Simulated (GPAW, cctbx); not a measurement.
# SnO: deformation density and structure factors from DFT

Aim: compute the bonding part of the density of SnO, find which reflections carry it, and see how it biases an ordinary refinement.

The start was typed in with rough parameters and relaxed. All numbers below are calculated.

### 1. Relax the structure

The density hangs on the geometry, so cell and atoms are relaxed first, with the symmetry held. The cutoff is set higher than for the density because stress converges slowly with plane waves.

Settings: GPAW 26.7.0, PBE, 900 eV, 5×5×4 k-points (along the axes of the calculation cell), Fermi–Dirac width 0.05 eV, BFGS to 0.03 eV/Å.

```text
cell
1.0
     3.850000000    0.000000000    0.000000000
     0.000000000    3.850000000    0.000000000
     0.000000000    0.000000000    5.000000000
Sn O
2 2
Direct
0.000000000 0.500000000 0.235000000
0.500000000 0.000000000 0.765000000
0.000000000 0.000000000 0.000000000
0.500000000 0.500000000 0.000000000
```

```console
$ OMP_NUM_THREADS=1 mpirun -n 4 gpaw python run.py > gpaw.log
```

```text
BFGS:    0      -23.631833        0.275118
BFGS:    1      -23.633836        0.197290
BFGS:    2      -23.635806        0.044140
BFGS:    3      -23.635882        0.041117
BFGS:    4      -23.636515        0.023993
cell  3.8575 3.8575 5.0044  90.00 90.00 90.00
volume 74.467 A^3, largest force 0.024 eV/A, largest stress 0.18 GPa
```

After 4 steps the volume has changed by +0.5 % and the energy by -0.005 eV; the largest stress left is 0.18 GPa. It took 40 s on 4 cores of Arm Neoverse V2 (shared host), peak memory 0.95 GiB.

Relaxed structure: P4/nmm (no. 129, origin choice 1), a = 3.8575 Å, b = 3.8575 Å, c = 5.0044 Å, α = 90.00°, β = 90.00°, γ = 90.00°.

```
atom  mult.  x    y       z
 Sn1      2  0  1/2  0.2315
  O1      2  0    0       0
```

### 2. Density and charge transfer

X-rays see the whole electron density, so the PAW density is rebuilt with its core regions. Subtracting spherical free atoms from the same code cancels the cores and leaves the deformation density Δρ, the part due to bonding.

Settings: PBE, 550 eV, 5×5×4 k-points (along the axes of the calculation cell), Fermi–Dirac width 0.05 eV; primitive cell of 4 atoms.

```console
$ OMP_NUM_THREADS=1 mpirun -n 4 gpaw python run.py > gpaw.log
```

```text
|iter:   1|       0s |  -26.503899 | +0.08 |       |
|iter:   2|       1s |  -25.453089 | -1.26 | -1.01 |
|iter:   3|       1s |  -23.269954 | -0.64 | -1.07 |
...
|iter:   8|       3s |  -23.248447c| -6.15 | -3.70 |
|iter:   9|       4s |  -23.248446c| -6.58 | -4.26c|
|iter:  10|       4s |  -23.248446c| -8.18c| -4.71c|
```

```text
grid (42, 42, 56)  electrons 116.000  moved by bonding 1.122 e
deformation density beyond 0.5 A of the nuclei: max 0.209, min -0.124 e/A^3
atom        x       y       z   Voronoi charge  moment
Sn1    0.0000  0.5000  0.2315      0.290       0.00
Sn2    0.5000  0.0000  0.7685      0.290       0.00
O 3    0.0000  0.0000  0.0000     -0.290       0.00
O 4    0.5000  0.5000  0.0000     -0.290       0.00
mean inner potential of superposed free atoms 16.652 V
total magnetic moment 0.000 muB
```

Deformation density in a plane through the shortest contact of the Sn atom at the origin, in 0.01 e/Å³ (clipped at ±99); x from -1.6 to 3.9 Å, y from 2.4 down to -2.4 Å:

```text
 13   .   9  10   3  -1  -2  -1  -1   0   0   0   0  -1  -1  -1
 20   .   .  10   5  -1  -2  -2  -2  -1  -1  -1  -1  -1  -1  -1
 14   .   .  16   5  -2  -4  -3  -2  -2  -2  -2  -2  -2  -1  -1
  6   8  13   8  -3  -8  -7  -5  -3  -1   0   0   0  -1  -2  -1
  0   0   0  -5  -8 -10 -12  -8  -2   3   6   7   6   1  -1  -2
 -2  -2  -4   0   .  -5  -4  -7   5  12   8   .  11   4  -1  -2
 -1   0   1   1   .   .   2  -6   9  20   .   .   9   5  -1  -2
  0   2   3   0   .   0   0  -4   5  12   9   .  18   6  -2  -4
  0   2   5   4   3   3  -1  -2   0   6   7  12   9  -2  -7  -7
  0   1   3   4   4   2   0  -2  -2   0   0   0  -5  -7  -9 -12
 -1   0   1   1   1   1   0  -1  -2  -2  -2  -4   0   .   .  -2
 -1  -1  -1   0   0   0  -1  -1  -1  -1   0   1   1   .   .   4
 -2  -2  -1  -1  -1  -1  -1  -1  -1   0   2   4   1   7   .   1
```

Atoms in or within 0.15 Å of the plane: Sn (3.3, -2.0), Sn (0.0, 0.0), O (2.2, 0.0), O (-1.1, 2.0) Å. Dots mark points within about 0.45 Å of a nucleus; large values next to them are atomic features.

O gains most (-0.29 e) and Sn loses most (+0.29 e), as electronegativity suggests. Such charges fall far short of formal ones, since overlapping free atoms already put density on their neighbours. Along the shortest contact from the Sn atom at the map's origin, Sn–O at 2.25 Å, Δρ is +0.01 e/Å³ at the midpoint and highest, +0.20, 1.70 Å from Sn (points within 0.5 Å of a nucleus left out): little sits at the middle, as in a polar contact, whose build-up shifts to the more electronegative atom. At the midpoints of other shortest contacts it is -0.01 (O–O, 2.73 Å) e/Å³. Point values carry grid noise of about 0.01 e/Å³. The run needed 10 iterations, 7.7 s.

### 3. From the density to structure factors

The Fourier components of Δρ, added to those of the free atoms, give the static X-ray structure factors; the Mott–Bethe relation turns them into the Fourier components V of the potential that fast electrons feel.

```text
static structure factors of the conventional cell: F in electrons, V (Mott-Bethe) in volts
   h  k  l      d  |F| table  |F| free   |F| DFT   change   |V| free  |V| DFT  change %
   0  0  1  5.0044    25.236    25.181    25.453    0.272     3.706    3.287    -11.3
   1  0  1  3.0552    84.378    84.399    84.425    0.026     8.576    8.561     -0.2
   1  1  0  2.7277    70.768    70.855    70.236   -0.619     6.020    6.303      4.7
   0  0  2  2.5022    67.213    67.283    66.559   -0.724     5.408    5.687      5.2
   1  1  1  2.3950     1.730     1.660     2.437    0.777     0.973    0.698    -28.2
   1  0  2  2.0992    17.544    17.539    17.376   -0.163     1.485    1.530      3.0
   2  0  0  1.9288    83.240    83.160    83.570    0.410     7.519    7.426     -1.2
   1  1  2  1.8439    79.647    79.571    79.888    0.317     7.062    6.995     -0.9
   2  0  1  1.7997    17.119    17.078    17.234    0.156     2.095    2.064     -1.5
   0  0  3  1.6681    15.575    15.584    15.452   -0.132     0.437    0.459      5.2
   2  1  1  1.6309    68.445    68.399    68.451    0.052     5.064    5.055     -0.2
   1  0  3  1.5311    62.879    62.834    62.840    0.006     4.496    4.495     -0.0
   2  0  2  1.5276    57.536    57.500    57.562    0.062     3.421    3.412     -0.3
   1  1  3  1.4231    28.960    28.945    28.999    0.055     2.641    2.635     -0.3
```

The largest X-ray change is +0.78 e on 111, 46.8 % of |F|. For electrons V goes as (Z − F)/g², and among components above 0.1 V the largest relative change is this: |V| of 111 moves by -28.2 % (0.97 to 0.70 V) against +46.8 % in |F|. The tabulated Hartree–Fock atoms differ from the free DFT atoms by up to 0.09 e, so the choice of reference atom matters too.

### 4. The functional ladder

The same geometry is run with other functionals, to see whether the bonding signal is larger than the spread between approximations. Free atoms are LDA for LDA and PBE otherwise; meta-GGAs and hybrids keep PBE cores. Any other changed setting is in the row's label.

```csv
run,ΔF 111 (e),ΔF 002 (e),ΔF 110 (e),q(O) (e),moved (e),time
PBE,+0.777,-0.724,-0.619,-0.290,1.122,7.7 s
LDA,+0.734,-0.680,-0.598,-0.286,1.057,7.6 s
RPBE,+0.800,-0.746,-0.629,-0.294,1.169,7.8 s
r2SCAN,+0.850,-0.785,-0.655,-0.319,1.248,16 s
PBE 300 eV,+0.621,-0.580,-0.483,-0.267,1.343,4.1 s
PBE 750 eV,+0.780,-0.727,-0.621,-0.290,1.120,9.7 s
PBE 2×2×2,+0.769,-0.741,-0.602,-0.294,1.119,5.1 s
PBE 150 eV (unsound),-0.345,+0.230,+0.274,-0.120,2.608,3.5 s
```

At the base's settings ΔF(111) spans +0.734 to +0.850 e, a spread of 15 % of the PBE value; over the three listed reflections the spread is at most 15 %, so sign and size hold across the functionals. The run marked unsound (cutoff far too low) misses ΔF(111) by 1.122 e. Times are from shared hosts.

### 5. What a spherical-atom refinement makes of it

Routine crystallography fits spherical atoms. To see the bias, intensities are simulated from tabulated atoms plus the DFT change ΔF, so that bonding alone can misfit (2420 reflections of the full sphere, merged to the counts below, to 0.5 Å, 0.5 % proportional noise plus counting noise, assumed isotropic U as listed, Δρ smeared by the mean U) and refined with cctbx over different ranges.

```
                    range  data      R1  GooF  U Sn1 (true 0.0074)  U O1 (true 0.0131)  largest shift (Å)  Δρ max, min (e/Å³)
                 all data   214  0.0028  1.31               0.0074              0.0131             0.0001         0.24, -0.17
 low resolution, d > 0.84    54  0.0034  2.12               0.0074              0.0132             0.0000         0.18, -0.12
     high order, d < 0.75   142  0.0025  0.91               0.0074              0.0130             0.0001         0.14, -0.14
occupancies free, d > 0.7    86  0.0026  1.50               0.0074              0.0148             0.0001         0.12, -0.11
```

With all data GooF is 1.31, so the misfit of spherical atoms stands above the noise; the top residual peak lies 0.59 Å from O and 1.72 Å from Sn. No U is off by more than 3 s.u. at low resolution. With Sn1 held at 1 and the scale free, the other occupancies refine to O1 1.033(0.006), on sites that are all full: they absorb part of the misfit, and only ratios to the fixed site mean anything.

### 6. Answer

Bonding moves 1.12 e in the primitive cell of SnO and changes the structure factors of the conventional cell in the table above by at most 0.78 e (111, 46.8 %), and among reflections above 2 % of the strongest by up to 1.1 % (001). The shortest bond, Sn–O, has Δρ = +0.01 e/Å³ at its midpoint, low for a shared bond; with the charge transfer this is a polar contact. At the base's settings ΔF(111) spans +0.734 to +0.850 e, a spread of 15 % of the PBE value; over the three listed reflections the spread is at most 15 %, so sign and size hold across the functionals. With all data GooF is 1.31, so the misfit of spherical atoms stands above the noise. Limits: static density, frozen cores, no spin–orbit coupling.

[Outputs are excerpts: Python notices, other lines and further rows are left out; steps that failed or that the build refused (PBEsol, TPSS) are not shown.]

[Logs are printed without paths, hosts, clocks, repeated set-up lines and the standing remarks that a program may print on its own settings, such as how far it seeks lower states.]
